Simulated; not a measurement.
# SiC/Be2C/TaN: a contact from a semiconductor to a metal, part 4 of 5

Is SiC/Be2C/TaN a contact for electrons or for holes? The semiconductor is SiC zinc blende(111), undoped, with its far face capped by hydrogen, and the metal is TaN rock salt(111), with Be2C fluorite(111) between them (whole trilayers). After relaxation the nearest pair at the metal is Ta–Be at 2.67 Å, at a slant. The common net has a side of 3.097 Å, which strains the semiconductor by +0.0 %, the layer between by +1.1 % and the metal by -0.9 %, against typed lattice constants near PBE's. The first steps treat the bulk crystals alone.

PBE DFT, plane waves, PAW files (the session's first sound run).

So far. Step 4 (Relaxing the interfaces): The largest force component on a free atom ends at 0.0098 eV/Å. At one or more of this run's solves the program warned of density in the dipole ramp over its bound, where dipole, forces and levels can be off. Step 5 (The contact's transmission, atomic planes in the …): The semiconductor's channels close between -1.00 and +0.40 eV.

## (6) T(E) from the semiconductor into the metal, atomic planes in the barrier 9, gap between the electrodes 10.49 Å

Level of this step: PBE DFT, plane waves, PAW files; ballistic transmission by layer matching between semi-infinite leads.

System of this step: SiC/Be2C/TaN. The cell holds 38 atoms: 10 C, 7 Si, 6 Be, 7 Ta, 7 N and 1 H. Its edges and angles: a = 3.097 Å, b = 3.097 Å, c = 58.079 Å, α = 90.0°, β = 90.0°, γ = 120.0°. Regions: left electrode, 14 atoms (7 C and 7 Si); barrier, 9 atoms (6 Be and 3 C); right electrode, 14 atoms (7 Ta and 7 N). Vacuum lies along c.

A thicker layer between them.

File input.yaml:

```yaml
crystal:
  lattice:
    - [3.097, 0.0, 0.0]
    - [-1.5485, 2.6820806755, 0.0]
    - [0.0, 0.0, 58.0794247414]
  atoms:
    - { symbol: C, position: [0.66666667, 0.33333333, 0.1394641913] }
    - { symbol: Si, position: [0.0, 0.0, 0.1503477242] }
    - { symbol: C, position: [0.0, 0.0, 0.1830023709] }
    - { symbol: Si, position: [0.33333333, 0.66666667, 0.1938859039] }
    - { symbol: C, position: [0.33333333, 0.66666667, 0.2265405506] }
    - { symbol: Si, position: [0.66666667, 0.33333333, 0.2374240836] }
    - { symbol: C, position: [0.66666667, 0.33333333, 0.2700787303] }
    - { symbol: Si, position: [0.0, 0.0, 0.2809622633] }
    - { symbol: C, position: [0.0, 0.0, 0.31361691] }
    - { symbol: Si, position: [0.33333333, 0.66666667, 0.324500443] }
    - { symbol: C, position: [0.33333333, 0.66666667, 0.3571550897] }
    - { symbol: Si, position: [0.66666667, 0.33333333, 0.3680386227] }
    - { symbol: C, position: [0.66666667, 0.33333333, 0.4008156821] }
    - { symbol: Si, position: [0.0, 0.0, 0.4113812457] }
    - { symbol: Be, position: [0.33333333, 0.66666667, 0.4514732682] }
    - { symbol: C, position: [0.66666667, 0.33333333, 0.461792005] }
    - { symbol: Be, position: [0.0, 0.0, 0.4711320818] }
    - { symbol: Be, position: [0.66666667, 0.33333333, 0.4938469903] }
    - { symbol: C, position: [0.0, 0.0, 0.5050350666] }
    - { symbol: Be, position: [0.33333333, 0.66666667, 0.5147242826] }
    - { symbol: Be, position: [0.0, 0.0, 0.5373875748] }
    - { symbol: C, position: [0.33333333, 0.66666667, 0.548010302] }
    - { symbol: Be, position: [0.66666667, 0.33333333, 0.5580009705] }
    - { symbol: Ta, position: [0.0, 0.0, 0.5920697843] }
    - { symbol: "N", position: [0.33333333, 0.66666667, 0.6136440162] }
    - { symbol: Ta, position: [0.66666667, 0.33333333, 0.6353622097] }
    - { symbol: "N", position: [0.0, 0.0, 0.657554317] }
    - { symbol: Ta, position: [0.33333333, 0.66666667, 0.6797464243] }
    - { symbol: "N", position: [0.66666667, 0.33333333, 0.7019385316] }
    - { symbol: Ta, position: [0.0, 0.0, 0.724130639] }
    - { symbol: "N", position: [0.33333333, 0.66666667, 0.7463227463] }
    - { symbol: Ta, position: [0.66666667, 0.33333333, 0.7685148536] }
    - { symbol: "N", position: [0.0, 0.0, 0.790706961] }
    - { symbol: Ta, position: [0.33333333, 0.66666667, 0.8128990683] }
    - { symbol: "N", position: [0.66666667, 0.33333333, 0.8350911756] }
    - { symbol: Ta, position: [0.0, 0.0, 0.8572832829] }
    - { symbol: "N", position: [0.33333333, 0.66666667, 0.8794753903] }
    - { symbol: H, position: [0.66666667, 0.33333333, 0.1205246097] }
kpoints:
  mp_grid: { grid: [12, 12, 1] }
scf:
  occupations: { method: fermi_dirac, width: 0.1 }
  max_iter: 150
hamiltonian:
  xc: pbe
efield:
  axis: 3
  dipole_correction: true
output:
  transmission:
    kmesh: [18, 18]
    e_range: [-2.5, 2.5]
    de: 0.05
    leads: [[5, 7], [30, 32]]
  dos: { projected: true, e_range: [-6, 5], de: 0.05 }
  write_potential: true
  write_density: true
  volumetric_format: npy
```

Command:

```bash
$ dft run input.yaml --threads 4 --pin off --max-ram 16384MiB --backend cpu --events-out ev --progress --plain --runs-dir out
```

Numbers of over 12 decimals in the logs are rounded to 6 here.

The program printed:

```text
[...]
Crystal: 38 atoms, lattice volume = 482.431 Å³
Basis set: ecut = 420 eV, 9375 PW (Γ)
Bands: 142, of which v1, the nominal top of the filled ones, is band 104 counted from 1 (103 counted from 0)
Symmetry: 6 space group operations
[...]
k-points: 19 of 144 (time reversal used)
[...]
SCF iter   1: F=—  HF=-79758.656348 eV  |F-HF|=—  |Δ(HF+E_count)|=         —  Δρ=8.35e-3  dr2=2.21e1  ethr=1.77e-3  p=-0.204 e·Å  D=-7.64e-2 V/Å  ΔV_dip=4.44 eV  dr2_dipole=2.59e0  V_vac-E_F(+/−)=6.61/2.15 eV  ⟨swp⟩=9.3  Hψ=15343  notcnv=0  defer=123
[...]
SCF iter  14: F=-79758.402616 eV  HF=-79758.402616 eV  |F-HF|=2.74e-9  |Δ(HF+E_count)|=   3.31e-8  Δρ=7.59e-7  dr2=6.17e-9  ethr=4.83e-11  p=-0.190 e·Å  D=-7.15e-2 V/Å  ΔV_dip=4.15 eV  dr2_dipole=4.17e-10  V_vac-E_F(+/−)=7.39/3.24 eV  ⟨swp⟩=21.4  Hψ=12190  notcnv=0
[...]
SCF 1 converged in 14 iterations: F = -79758.402616 eV  dr2 = 6.17e-9
[...]
transmission: 196 of 1924 steps passed
transmission: 388 of 1924 steps passed
[...]
transmission: 1924 of 1924 steps passed
[...]
SCF converged after 14 iterations
Free energy (F): -79758.402616 eV
[...]
Internal energy: -79758.159408 eV  (E = F + TS)
E sigma→0 (E₀):  -79758.281012 eV
Entropy (-TS):   -0.243208 eV (-6.400 meV/atom)
Fermi energy:    9.675587 eV
Dipole field:    D = -0.071435 V/Å  (p = -0.190452 e·Å, saw-weighted, corrected)
Work function:   Φ+ = 7.3887 eV   Φ− = 3.2399 eV
[...]
--- Band table (eV; the first three rows and the last of 19) ---
  k-point 0: bands = [... 100 lower, 8.7586, 9.0264, 9.0264, 9.2291, 9.3070, 9.3070, 9.7226, 9.7472, ... 34 higher]
  k-point 1: bands = [... 100 lower, 8.7770, 8.8436, 9.0228, 9.1127, 9.2612, 9.4472, 9.5981, 9.8884, ... 34 higher]
  k-point 2: bands = [... 100 lower, 8.6727, 8.7733, 9.0784, 9.3105, 9.4924, 9.6866, 9.9470, 10.1897, ... 34 higher]
  k-point 18: bands = [... 100 lower, 9.3386, 9.4540, 9.5631, 9.6776, 10.0817, 10.2023, 10.2857, 10.6696, ... 34 higher]
--- Transmission ---
  basis      : 73 plane waves across, 52 finite elements along
  points     : 37, standing for a mesh of 18 x 18
[...]
channels       : 0.000000e0 a spin
[...]
slowest decay  : 0.1633 /Å at (0.5000, 0.0000)
[...]
channels       : 1.777778e0 a spin
[...]
slowest decay  : 0.0314 /Å at (0.3333, 0.3333)
  junction   : crystal 0 to crystal 1, 16.95 to 41.92 Å
    transmission   : 0.000000e0 a spin
[...]
```

Elapsed: 2.5 min, on 4 threads of Arm Neoverse V2, shared host; peak memory 2.6 GiB.

This step gave:

| Property | Result |
| --- | --- |
| free energy | -79758.4026 eV |
| Fermi energy | 9.676 eV |
| potential step in the lower lead | 13.5 meV |
| potential step in the upper lead | 26.4 meV |

One spin. The transmission, zone mean by energy, zero at the Fermi level:

```tsv
energy (eV)	transmission, zone mean
-2.400	0.174
-2.200	0.278
-2.150	0.311
-2.050	0.315
-2.000	0.283
-1.800	0.177
-1.600	0.121
-1.400	0.0876
-1.200	0.0314
-1.000	9.1e-4
-0.800	0
-0.600	0
-0.400	0
-0.200	0
0.000	0
0.200	0
0.400	0
0.600	2.8e-4
0.800	0.00233
1.000	0.0499
1.200	0.0103
1.400	0.00661
1.600	0.0104
1.800	0.0140
2.000	0.0135
2.200	0.0400
2.400	0.0506
```

One spin. Table of open channels, zone mean by energy, zero at the Fermi level:

```tsv
energy (eV)	lower lead	upper lead
-2.400	1.41	0.917
-2.200	1.32	1.01
-2.000	1.05	1.07
-1.800	0.75	1.15
-1.600	0.583	1.26
-1.400	0.398	1.39
-1.200	0.213	1.44
-1.000	0.0463	1.52
-0.800	0	1.59
-0.600	0	1.74
-0.400	0	1.76
-0.200	0	1.83
0.000	0	1.78
0.200	0	1.80
0.400	0	1.90
0.600	0.0278	2.01
0.800	0.0648	2.19
1.000	0.120	2.19
1.200	0.176	2.45
1.400	0.213	2.56
1.600	0.306	2.81
1.800	0.343	2.85
2.000	0.398	2.49
2.200	0.528	2.57
2.400	0.602	2.43
```

Projected DOS an atom over height of the atomic layer and energy from the Fermi level. Layers: H C Si C Si C Si C Si C Si C Si C Si Be C Be Be C Be Be C Be Ta N Ta N Ta N Ta N Ta N Ta N Ta N; projections on atoms miss part of the total, and the computed bands can run out at the top of the range; a column is the mean of 3 neighbouring layers, the last of those left over.

Ten even steps from '_' (0.00 states/eV) to '@' (1.58 states/eV), each cell a mean:
```
....::....______==--==--::
..........______==::--::..
....::....______==::----**
..______..______----**--==
__........______====**====
________..______**==##====
________________##==**====
________________**--++::--
________________++::--::::
________..______--..--....
________::______--..--....
________..______::..::::..
________________::..::....
..::..::__..____....::..@@
..==::--::==..__::....__**
::--::--::......::__....==
::==::==::........______::
..------::::::::..______++
::--::--::......________..
..::::::::..::::__..______
::::::::::........::..::__
::::::::::......::----==..
```
Columns: height of the atomic layer (Å) from 7.94 to 50.4 (not evenly spaced); rows upwards: energy from the Fermi level (eV) from -6 to 5.

The semiconductor's channels close between -1.00 and +0.45 eV. In the worse lead the potential repeats within 26 meV, which the program flags as too much for a lead, so the metal lead, which has this step, is on the short side. At one or more of this run's solves the program warned of density in the dipole ramp over its bound, where dipole, forces and levels can be off.

## (7) T(E) from the semiconductor into the metal, atomic planes in the barrier 12, gap between the electrodes 13.02 Å

System of this step: SiC/Be2C/TaN. The cell holds 41 atoms: 11 C, 7 Si, 8 Be, 7 Ta, 7 N and 1 H. Its edges and angles: a = 3.097 Å, b = 3.097 Å, c = 60.608 Å, α = 90.0°, β = 90.0°, γ = 120.0°. Regions: left electrode, 14 atoms (7 C and 7 Si); barrier, 12 atoms (8 Be and 4 C); right electrode, 14 atoms (7 Ta and 7 N). Vacuum lies along c.

A thicker layer between them.

File input.yaml:

```yaml
crystal:
  lattice:
    - [3.097, 0.0, 0.0]
    - [-1.5485, 2.6820806755, 0.0]
    - [0.0, 0.0, 60.6082368409]
  atoms:
    - { symbol: C, position: [0.66666667, 0.33333333, 0.1336452011] }
    - { symbol: Si, position: [0.0, 0.0, 0.1440746306] }
    - { symbol: C, position: [0.0, 0.0, 0.1753667981] }
    - { symbol: Si, position: [0.33333333, 0.66666667, 0.1857962276] }
    - { symbol: C, position: [0.33333333, 0.66666667, 0.217088395] }
    - { symbol: Si, position: [0.66666667, 0.33333333, 0.2275178246] }
    - { symbol: C, position: [0.66666667, 0.33333333, 0.258809992] }
    - { symbol: Si, position: [0.0, 0.0, 0.2692394215] }
    - { symbol: C, position: [0.0, 0.0, 0.300531589] }
    - { symbol: Si, position: [0.33333333, 0.66666667, 0.3109610185] }
    - { symbol: C, position: [0.33333333, 0.66666667, 0.342253186] }
    - { symbol: Si, position: [0.66666667, 0.33333333, 0.3526826155] }
    - { symbol: C, position: [0.66666667, 0.33333333, 0.3840920881] }
    - { symbol: Si, position: [0.0, 0.0, 0.3942168151] }
    - { symbol: Be, position: [0.33333333, 0.66666667, 0.4326360421] }
    - { symbol: C, position: [0.66666667, 0.33333333, 0.4425242409] }
    - { symbol: Be, position: [0.0, 0.0, 0.4514746132] }
    - { symbol: Be, position: [0.66666667, 0.33333333, 0.4732417672] }
    - { symbol: C, position: [0.0, 0.0, 0.4839630332] }
    - { symbol: Be, position: [0.33333333, 0.66666667, 0.4932479774] }
    - { symbol: Be, position: [0.0, 0.0, 0.5149656686] }
    - { symbol: C, position: [0.33333333, 0.66666667, 0.5256869347] }
    - { symbol: Be, position: [0.66666667, 0.33333333, 0.5349718788] }
    - { symbol: Be, position: [0.33333333, 0.66666667, 0.55668957] }
    - { symbol: C, position: [0.66666667, 0.33333333, 0.5668690756] }
    - { symbol: Be, position: [0.0, 0.0, 0.5764428944] }
    - { symbol: Ta, position: [0.33333333, 0.66666667, 0.6090902244] }
    - { symbol: "N", position: [0.66666667, 0.33333333, 0.6297642952] }
    - { symbol: Ta, position: [0.0, 0.0, 0.6505763209] }
    - { symbol: "N", position: [0.33333333, 0.66666667, 0.6718424869] }
    - { symbol: Ta, position: [0.66666667, 0.33333333, 0.6931086529] }
    - { symbol: "N", position: [0.0, 0.0, 0.714374819] }
    - { symbol: Ta, position: [0.33333333, 0.66666667, 0.735640985] }
    - { symbol: "N", position: [0.66666667, 0.33333333, 0.756907151] }
    - { symbol: Ta, position: [0.0, 0.0, 0.7781733171] }
    - { symbol: "N", position: [0.33333333, 0.66666667, 0.7994394831] }
    - { symbol: Ta, position: [0.66666667, 0.33333333, 0.8207056491] }
    - { symbol: "N", position: [0.0, 0.0, 0.8419718152] }
    - { symbol: Ta, position: [0.33333333, 0.66666667, 0.8632379812] }
    - { symbol: "N", position: [0.66666667, 0.33333333, 0.8845041472] }
    - { symbol: H, position: [0.66666667, 0.33333333, 0.1154958528] }
kpoints:
  mp_grid: { grid: [12, 12, 1] }
scf:
  occupations: { method: fermi_dirac, width: 0.1 }
  max_iter: 150
hamiltonian:
  xc: pbe
efield:
  axis: 3
  dipole_correction: true
output:
  transmission:
    kmesh: [18, 18]
    e_range: [-2.5, 2.5]
    de: 0.05
    leads: [[5, 7], [33, 35]]
  dos: { projected: true, e_range: [-6, 5], de: 0.05 }
  write_potential: true
  write_density: true
  volumetric_format: npy
```

The program printed:

```text
[...]
Crystal: 41 atoms, lattice volume = 503.436 Å³
Basis set: ecut = 420 eV, 9791 PW (Γ)
Bands: 149, of which v1, the nominal top of the filled ones, is band 108 counted from 1 (107 counted from 0)
Symmetry: 6 space group operations
[...]
k-points: 19 of 144 (time reversal used)
[...]
points     : 37, standing for a mesh of 18 x 18
[...]
channels       : 0.000000e0 a spin
[...]
slowest decay  : 0.1647 /Å at (0.5000, 0.0000)
[...]
channels       : 1.777778e0 a spin
[...]
slowest decay  : 0.0313 /Å at (0.3333, 0.3333)
  junction   : crystal 0 to crystal 1, 16.95 to 44.45 Å
    transmission   : 0.000000e0 a spin
[...]
[key lines of the parts left out:]
SCF converged after 14 iterations
Free energy (F): -80195.534320 eV
Fermi energy:    9.667187 eV
Dipole field:    D = -0.068287 V/Å  (p = -0.189985 e·Å, saw-weighted, corrected)
Work function:   Φ+ = 7.3873 eV   Φ− = 3.2488 eV
```

Run time: 3 min. Hardware: 4 threads; peak memory 2.8 GiB; 12 min of CPU time.

The semiconductor's channels close between -1.00 and +0.45 eV. In the worse lead the potential repeats within 25.8 meV, which the program flags as too much for a lead, so the metal lead, which has this step, is on the short side. At one or more of this run's solves the program warned of density in the dipole ramp over its bound, where dipole, forces and levels can be off.

## (8) The series together

Times are for 4 threads of Arm Neoverse V2, shared host. The series side by side:

```tsv
no.	gap between the electrodes (Å)	potential step in the lower lead (meV)	time	memory (GiB)
1	7.97	10.9	2.5 min	2.4
2	10.49	13.5	2.5 min	2.6
3	13.02	14.5	3 min	2.8
```

The runs together. Table of transmission, zone mean by energy, zero at the Fermi level:

```tsv
energy (eV)	7.97	10.49	13.02
-2.50	0.266	0.142	0.152
-2.35	0.167	0.167	0.116
-2.25	0.139	0.220	0.0905
-2.20	0.157	0.278	0.125
-2.10	0.128	0.285	0.201
-1.95	0.126	0.239	0.208
-1.85	0.135	0.189	0.275
-1.80	0.130	0.177	0.266
-1.70	0.0960	0.153	0.195
-1.55	0.0805	0.108	0.167
-1.40	0.0637	0.0876	0.103
-1.30	0.0309	0.0590	0.0676
-1.15	0.00875	0.0136	0.0231
-1.00	5.3e-5	9.1e-4	0.00186
-0.90	0	0	0
-0.75	0	0	0
-0.60	0	0	0
-0.45	0	0	0
-0.35	0	0	0
-0.20	0	0	0
-0.05	0	0	0
0.00	0	0	0
0.05	0	0	0
0.20	0	0	0
0.35	0	0	0
0.45	8.5e-5	4.4e-5	1.8e-5
0.60	5.7e-4	2.8e-4	2.0e-4
0.75	0.00180	0.00139	0.00180
0.90	0.00419	0.0115	0.0426
1.00	0.00684	0.0499	0.00163
1.15	0.0653	0.00591	0.00109
1.30	0.0313	0.00627	0.00181
1.40	0.0268	0.00661	0.00247
1.55	0.0386	0.00930	0.00462
1.70	0.0409	0.0123	0.00796
1.80	0.0499	0.0140	0.0114
1.95	0.0616	0.0154	0.0155
2.10	0.101	0.0226	0.0180
2.25	0.116	0.0396	0.0484
2.35	0.129	0.0505	0.0584
2.50	0.117	0.0441	0.0534
```

(Continued in part 5 of 5.)

[Logs are printed without paths, hosts, clocks, repeated set-up lines and the standing remarks that a program may print on its own settings, such as how far it seeks lower states.]

[Hosts, paths, dates, database ids (printed as entryN), source tags and the programs' standing remarks are cut or masked in the printed files.]
